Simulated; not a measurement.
# V chain started as a zigzag: one chain at several levels of theory, part 3 of 4

How many channels does the V chain started as a zigzag carry, and how sure is the answer?

DFT PBE, plane waves, PAW; relaxation of a chain's period (the session's first sound run).

So far, conductance of the lead as this run defines it (G₀): step 3 (the wire at its relaxed period, level PBE, cutoff 420 eV) 1.51; step 5 (the perfect wire, level r2SCAN, cutoff 500 eV) 0.991.

## (6) Relaxing the period

This step: DFT RPBE, plane waves, PAW; relaxation of a chain's period.

The relaxation is repeated under another functional. RPBE strengthens the exchange enhancement and tends to longer, weaker bonds than PBE.

input.yaml

```yaml
crystal:
  lattice:
    - [9.0, 0.0, 0.0]
    - [0.0, 7.5, 0.0]
    - [0.0, 0.0, 5.1334573049]
  atoms:
    - { symbol: V, position: [0.424180343, 0.5, 0.0], spin: 3.0 }
    - { symbol: V, position: [0.575819657, 0.5, 0.5], spin: 3.0 }
magnetization:
  spin_polarized: true
kpoints:
  mp_grid: { grid: [1, 1, 16] }
scf:
  occupations: { method: fermi_dirac, width: 0.05 }
hamiltonian:
  xc: rpbe
relax:
  cell: { fix: [a, b, alpha, beta, gamma] }
  max_steps: 60
```

Command:

```console
> dft run input.yaml --threads 4 --pin off --max-ram 8192MiB --backend cpu --events-out ev --progress --plain --runs-dir out
```

Numbers of over 12 decimals in the logs are rounded to 6 here.

The log of the run:

```text
[...]
Crystal: 2 atoms, lattice volume = 346.508 Å³
Basis set: ecut = 420 eV, 6775 PW (Γ), exchange–correlation on 128×108×72 points (8 copies of the dense FFT grid, shifted against one another)
Bands: 20, of which v1, the nominal top of the filled ones, is band 13 counted from 1 (12 counted from 0)
Symmetry: 8 space group operations
[...]
k-point 8 ↓: bands = [... 9 lower, -1.0044, -0.4739, -0.4739, 0.0282, 0.0282, 1.1847, 1.1847, 1.4793, ... 3 higher]
--- Relaxed structure (6 steps of the walk, 6 accepted, 1 SCFs on fresh bases) ---
[...]
cell:  # Å, volume = 310.9769 Å³
    - [9.0, 0.0, 0.0]
    - [0.0, 7.5, 0.0]
    - [0.0, 0.0, 4.607066]
  atoms:
    - { symbol: V, position: [0.428117, 0.5, 0.0] }
    - { symbol: V, position: [0.571883, 0.5, 0.5] }
[key lines of the parts left out:]
SCF converged after 9 iterations
Magnetization: 8.1323 μB (17.0661 up, 8.9339 down)
Free energy (F): -5826.779177 eV
Fermi energy:    -1.242243 eV
P = ⅓ Tr σ = -0.1017 GPa (-1.017 kbar)
```

Run time: 17 s. Hardware: 4 threads of Arm Neoverse V1, shared host; peak memory 0.64 GiB; 62 s of CPU time.

Step by step:

```csv
step,energy less that of the first step (eV),largest force component (eV/Å),pressure (GPa),volume (Å³)
1,0.0000,0.6579,-0.74,346.51
2,-0.1418,0.0668,-0.42,340.32
3,-0.1871,0.1723,-0.18,329.19
4,-0.2171,0.1663,-0.06,317.03
5,-0.2253,0.0283,-0.12,311.07
6,-0.2254,0.0004,-0.10,310.98
7*,-0.2235,0.0007,-0.10,310.98
```

Relaxation steps marked * repeat the geometry before them on a plane-wave basis chosen anew for their cell, so energy and pressure can jump there.

The run keeps the 8 symmetry operations that it works with, so distortions that break them were not tested.

| cell as run | before | after | change |
| --- | --- | --- | --- |
| c (Å) | 5.133 | 4.607 | -10.3 % |

The atoms that moved most (Å, along periodic axes as changes of fractional coordinates times the final cell, across vacuum about the mean position):

```csv
atom,dx,dy,dz,length
V1,0.035,0.000,0.000,0.035
V2,-0.035,0.000,0.000,0.035
```

The relaxed structure:

```cif
data_structure
_symmetry_space_group_name_H-M 'P 1'
_symmetry_Int_Tables_number 1
_cell_length_a 9.0000
_cell_length_b 7.5000
_cell_length_c 4.6071
_cell_angle_alpha 90.000
_cell_angle_beta 90.000
_cell_angle_gamma 90.000
_cell_volume 310.98
loop_
_atom_site_label
_atom_site_type_symbol
_atom_site_fract_x
_atom_site_fract_y
_atom_site_fract_z
_atom_site_occupancy
V1 V 0.42812 0.50000 0.00000 1
V2 V 0.57188 0.50000 0.50000 1
```

The cell's length comes to 4.607 Å, +1.2 % against the first run, with an absolute moment of 8.13 μB a cell.

## (7) The wire at its relaxed period, level RPBE, cutoff 420 eV

This step: DFT RPBE, plane waves, PAW; channels and complex bands of a perfect chain.

The channels are counted again under RPBE, at the period that it gave.

input.yaml

```yaml
crystal:
  lattice:
    - [9.0, 0.0, 0.0]
    - [0.0, 7.5, 0.0]
    - [0.0, 0.0, 4.6070657981]
  atoms:
    - { symbol: V, position: [0.428116648, 0.5, 0.0], spin: 3.05 }
    - { symbol: V, position: [0.571883352, 0.5, 0.5], spin: 3.05 }
magnetization:
  spin_polarized: true
kpoints:
  mp_grid: { grid: [1, 1, 18] }
  band_path: { path: ["Γ", Z], npoints: 60 }
scf:
  occupations: { method: fermi_dirac, width: 0.05 }
hamiltonian:
  xc: rpbe
output:
  transmission:
    e_range: [-2, 2]
    de: 0.035
    kmesh: [1, 1]
    reduced_basis: true
    leads: [[0, 0]]
  dos: { projected: true, e_range: [-6, 4] }
```

The log of the run:

```text
[...]
Crystal: 2 atoms, lattice volume = 310.977 Å³
Basis set: ecut = 420 eV, 6077 PW (Γ)
Bands: 21, of which v1, the nominal top of the filled ones, is band 13 counted from 1 (12 counted from 0)
Symmetry: 8 space group operations
[...]
k-points: 10 of 18
[...]
Starting moments: Σ|m| = 6.1 μB on 2 of 2 sites
[...]
--- Transmission ---
  basis      : 595 plane waves across, 6 finite elements along
  points     : 1, standing for a mesh of 1 x 1
[...]
crystal 0  : V2, at the sites [0, 0], period 4.6071 Å: whole cells are its period
[...]
filled         : 0.1 meV under the level at which it is neutral
    channels       : 2.000000e0 up, 1.000000e0 down
[...]
[key lines of the parts left out:]
SCF converged after 10 iterations
Magnetization: 8.1282 μB (17.0641 up, 8.9359 down)
Free energy (F): -5826.778647 eV
Fermi energy:    -1.243589 eV
```

The job ended after 61 s (4 threads; peak memory 0.81 GiB; 3.6 min of CPU time).

At the computed energy nearest the Fermi level there are 2 spin-up and 1 spin-down channels, and the thermal average gives 1.50 G₀.

## (8) Relaxation of atoms and period

This step: DFT PBEsol, plane waves, PAW; relaxation of a chain's period.

The relaxation is repeated under another functional. PBEsol weakens PBE's gradient terms and usually lands between LDA and PBE.

input.yaml, the sections that differ from step 7:

```yaml
crystal:
  lattice:
    - [9.0, 0.0, 0.0]
    - [0.0, 7.5, 0.0]
    - [0.0, 0.0, 5.1334573049]
  atoms:
    - { symbol: V, position: [0.424180343, 0.5, 0.0], spin: 3.0 }
    - { symbol: V, position: [0.575819657, 0.5, 0.5], spin: 3.0 }
kpoints:
  mp_grid: { grid: [1, 1, 16] }
hamiltonian:
  xc: pbesol
relax:
  cell: { fix: [a, b, alpha, beta, gamma] }
  max_steps: 60
# magnetization, scf: as in step 7
# output: removed
```

The log of the run:

```text
[...]
Crystal: 2 atoms, lattice volume = 346.508 Å³
Basis set: ecut = 420 eV, 6775 PW (Γ), exchange–correlation on 128×108×72 points (8 copies of the dense FFT grid, shifted against one another)
Bands: 20, of which v1, the nominal top of the filled ones, is band 13 counted from 1 (12 counted from 0)
Symmetry: 8 space group operations
[...]
k-point 8 ↓: bands = [... 9 lower, -1.0597, -0.6915, -0.6915, -0.1916, -0.1916, 1.0550, 1.0550, 1.4701, ... 3 higher]
--- Relaxed structure (6 steps of the walk, 6 accepted, 1 SCFs on fresh bases) ---
[...]
cell:  # Å, volume = 301.8492 Å³
    - [9.0, 0.0, 0.0]
    - [0.0, 7.5, 0.0]
    - [0.0, 0.0, 4.471840]
  atoms:
    - { symbol: V, position: [0.429440, 0.5, 0.0] }
    - { symbol: V, position: [0.570560, 0.5, 0.5] }
[key lines of the parts left out:]
SCF converged after 8 iterations
Magnetization: 8.1278 μB (17.0639 up, 8.9361 down)
Free energy (F): -5762.015893 eV
Fermi energy:    -1.283109 eV
P = ⅓ Tr σ = -0.0964 GPa (-0.964 kbar)
```

The job ended after 16 s (4 threads; peak memory 0.64 GiB).

Step by step:

```
step  energy less that of the first step (eV)  largest force component (eV/Å)  pressure (GPa)  volume (Å³)
   1                                   0.0000                          0.8864           -0.96       346.51
   2                                  -0.2627                          0.0967           -0.54       338.10
   3                                  -0.3412                          0.2827           -0.15       322.73
   4                                  -0.3840                          0.1993           -0.06       311.49
   5                                  -0.3990                          0.0287           -0.14       303.92
   6                                  -0.3996                          0.0025           -0.10       301.85
  7*                                  -0.3986                          0.0029           -0.10       301.85
```

Relaxation steps marked * repeat the geometry before them on a plane-wave basis chosen anew for their cell, so energy and pressure can jump there.

The run keeps the 8 symmetry operations that it works with, so distortions that break them were not tested.

```
cell as run  before  after   change
      c (Å)   5.133  4.472  -12.9 %
```

The atoms that moved most (Å, along periodic axes as changes of fractional coordinates times the final cell, across vacuum about the mean position):

```csv
atom,dx,dy,dz,length
V1,0.047,0.000,0.000,0.047
V2,-0.047,0.000,0.000,0.047
```

Final coordinates:

```cif
data_structure
_symmetry_space_group_name_H-M 'P 1'
_symmetry_Int_Tables_number 1
_cell_length_a 9.0000
_cell_length_b 7.5000
_cell_length_c 4.4718
_cell_angle_alpha 90.000
_cell_angle_beta 90.000
_cell_angle_gamma 90.000
_cell_volume 301.85
loop_
_atom_site_label
_atom_site_type_symbol
_atom_site_fract_x
_atom_site_fract_y
_atom_site_fract_z
_atom_site_occupancy
V1 V 0.42944 0.50000 0.00000 1
V2 V 0.57056 0.50000 0.50000 1
```

The cell's length comes to 4.472 Å, -1.8 % against the first run, with an absolute moment of 8.13 μB a cell. That is -13 % against the start, more than a small adjustment.

The cell shrank by 12.9 % in its periodic edges. First to last step the energy falls by 0.399 eV, across changes of basis; the largest move, 0.047 Å, is that of V1 and 1 other atom alike.

## (9) The wire at its relaxed period, level PBEsol, cutoff 420 eV

This step: DFT PBEsol, plane waves, PAW; channels and complex bands of a perfect chain.

The channels are counted again under PBEsol, at the period that it gave.

input.yaml

```yaml
crystal:
  lattice:
    - [9.0, 0.0, 0.0]
    - [0.0, 7.5, 0.0]
    - [0.0, 0.0, 4.4718402504]
  atoms:
    - { symbol: V, position: [0.429440259, 0.5, 0.0], spin: 2.98 }
    - { symbol: V, position: [0.570559741, 0.5, 0.5], spin: 2.98 }
magnetization:
  spin_polarized: true
kpoints:
  mp_grid: { grid: [1, 1, 18] }
  band_path: { path: ["Γ", Z], npoints: 60 }
scf:
  occupations: { method: fermi_dirac, width: 0.05 }
hamiltonian:
  xc: pbesol
output:
  transmission:
    e_range: [-2, 2]
    de: 0.035
    kmesh: [1, 1]
    reduced_basis: true
    leads: [[0, 0]]
  dos: { projected: true, e_range: [-6, 4] }
```

The log of the run:

```text
[...]
Crystal: 2 atoms, lattice volume = 301.849 Å³
Basis set: ecut = 420 eV, 5913 PW (Γ)
Bands: 20, of which v1, the nominal top of the filled ones, is band 13 counted from 1 (12 counted from 0)
Symmetry: 8 space group operations
[...]
k-points: 10 of 18
[...]
Starting moments: Σ|m| = 5.96 μB on 2 of 2 sites
[...]
--- Transmission ---
  basis      : 595 plane waves across, 6 finite elements along
  points     : 1, standing for a mesh of 1 x 1
[...]
crystal 0  : V2, at the sites [0, 0], period 4.4718 Å: whole cells are its period
[...]
filled         : 6.9 meV over the level at which it is neutral
    channels       : 2.000000e0 up, 1.000000e0 down
[...]
[key lines of the parts left out:]
SCF converged after 10 iterations
Magnetization: 8.1221 μB (17.0611 up, 8.9389 down)
Free energy (F): -5762.015395 eV
Fermi energy:    -1.284176 eV
```

Wall time 57 s (4 threads); peak memory 0.78 GiB; 3.4 min of CPU time.

At the computed energy nearest the Fermi level there are 2 spin-up and 1 spin-down channels, and the thermal average gives 1.53 G₀.

## (10) Comparing the runs

Times are for 4 threads of Arm Neoverse V1, shared host. The series side by side:

| no. | level | conductance of the lead as this run defines it (G₀) | absolute moment (μB) | time | memory (GiB) |
| --- | --- | --- | --- | --- | --- |
| 1 | PBE | 1.510 | 8.105 | 60 s | 0.74 |
| 2 | r2SCAN | 0.9908 | 8.343 | 4.7 min | 1.3 |
| 3 | RPBE | 1.503 | 8.128 | 61 s | 0.81 |
| 4 | PBEsol | 1.533 | 8.122 | 57 s | 0.78 |

## (11) Relaxing the period, cutoff 1142.88 eV

This step: DFT PBE, plane waves, norm-conserving; relaxation of a chain's period.

The same functional on other atomic datasets tests how far the result hangs on the treatment of the cores. Against the first PBE run of this kind, the cutoff is 1142.88 eV against 420.

input.yaml

```yaml
crystal:
  lattice:
    - [9.0, 0.0, 0.0]
    - [0.0, 7.5, 0.0]
    - [0.0, 0.0, 5.1334573049]
  atoms:
    - { symbol: V, position: [0.424180343, 0.5, 0.0], spin: 3.0 }
    - { symbol: V, position: [0.575819657, 0.5, 0.5], spin: 3.0 }
magnetization:
  spin_polarized: true
kpoints:
  mp_grid: { grid: [1, 1, 16] }
scf:
  occupations: { method: fermi_dirac, width: 0.05 }
hamiltonian:
  xc: pbe
  pseudopotentials: { kind: nc, accuracy: standard }
relax:
  cell: { fix: [a, b, alpha, beta, gamma] }
  max_steps: 60
```

The log of the run:

```text
[...]
Crystal: 2 atoms, lattice volume = 346.508 Å³
Basis set: ecut = 1142.878222 eV, 30421 PW (Γ), exchange–correlation on 200×180×120 points (8 copies of the dense FFT grid, shifted against one another)
Bands: 20, of which v1, the nominal top of the filled ones, is band 13 counted from 1 (12 counted from 0)
Symmetry: 8 space group operations
[...]
k-point 8 ↓: bands = [... 9 lower, -1.0593, -0.4848, -0.4848, 0.0087, 0.0087, 1.2572, 1.2572, 1.5386, ... 3 higher]
--- Relaxed structure (6 steps of the walk, 6 accepted, 1 SCFs on fresh bases) ---
[...]
cell:  # Å, volume = 306.4705 Å³
    - [9.0, 0.0, 0.0]
    - [0.0, 7.5, 0.0]
    - [0.0, 0.0, 4.540304]
  atoms:
    - { symbol: V, position: [0.428129, 0.5, 0.0] }
    - { symbol: V, position: [0.571871, 0.5, 0.500000] }
[key lines of the parts left out:]
SCF converged after 7 iterations
Magnetization: 8.1267 μB (17.0634 up, 8.9366 down)
Free energy (F): -4009.549381 eV
Fermi energy:    -1.278186 eV
P = ⅓ Tr σ = -0.1043 GPa (-1.043 kbar)
```

Elapsed: 55 s, on 4 threads; peak memory 1.6 GiB; 3.5 min of CPU time.

The cell's length comes to 4.540 Å, -0.3 % against the first run, with an absolute moment of 8.13 μB a cell.

## (12) The relaxed wire

This step: DFT PBE, plane waves, PAW; relaxation of a chain's period.

The same relaxation without spin shows what magnetism does to the bond.

input.yaml, the sections that differ from step 11:

```yaml
crystal:
  lattice:
    - [9.0, 0.0, 0.0]
    - [0.0, 7.5, 0.0]
    - [0.0, 0.0, 5.1334573049]
  atoms:
    - { symbol: V, position: [0.424180343, 0.5, 0.0] }
    - { symbol: V, position: [0.575819657, 0.5, 0.5] }
hamiltonian:
  xc: pbe
# kpoints, scf, relax: as in step 11
# magnetization: removed
```

The log of the run:

```text
[...]
Crystal: 2 atoms, lattice volume = 346.508 Å³
Basis set: ecut = 420 eV, 6775 PW (Γ), exchange–correlation on 128×108×72 points (8 copies of the dense FFT grid, shifted against one another)
Bands: 17, of which v1, the nominal top of the filled ones, is band 13 counted from 1 (12 counted from 0)
Symmetry: 8 space group operations
[...]
k-points: 9 of 16
[...]
0.131238       0.000000       0.000000
        0.000000      -0.290570       0.000000
        0.000000       0.000000       0.016758
  P = ⅓ Tr σ = -0.0475 GPa (-0.475 kbar)
--- Relaxed structure (16 steps of the walk, 15 accepted, 1 SCFs on fresh bases) ---
[...]
cell:  # Å, volume = 173.0647 Å³
    - [9.0, 0.0, 0.0]
    - [0.0, 7.5, 0.0]
    - [0.0, 0.0, 2.563921]
  atoms:
    - { symbol: V, position: [0.405427, 0.5, 0.0] }
    - { symbol: V, position: [0.594573, 0.5, 0.500000] }
[key lines of the parts left out:]
SCF converged after 8 iterations
Free energy (F): -5819.676462 eV
Fermi energy:    -0.247155 eV
```

The job ended after 19 s (4 threads; peak memory 0.58 GiB).

The cell's length comes to 2.564 Å, -43.7 % against the first run, with spin left out. That is -50 % against the start, more than a small adjustment.

## (13) The series together

Times are for 4 threads of Arm Neoverse V1, shared host. The series side by side:

```
no.          level  cell length along the wire (Å)  absolute moment (μB)     time  memory (GiB)
  1            PBE                           4.554                 8.116     16 s          0.64
  2         r2SCAN                           4.497                 8.375  1.8 min           1.4
  3           RPBE                           4.607                 8.132     17 s          0.64
  4         PBEsol                           4.472                 8.128     16 s          0.64
  5  PBE, NC files                           4.540                 8.127     55 s           1.6
  6   PBE, no spin                           2.564                     0     19 s          0.58
```

(Part 3 of 4 ends here.)

[Logs are printed without paths, hosts, clocks, repeated set-up lines and the standing remarks that a program may print on its own settings, such as how far it seeks lower states.]

[Hosts, paths, dates, database ids (printed as entryN), source tags and the programs' standing remarks are cut or masked in the printed files.]
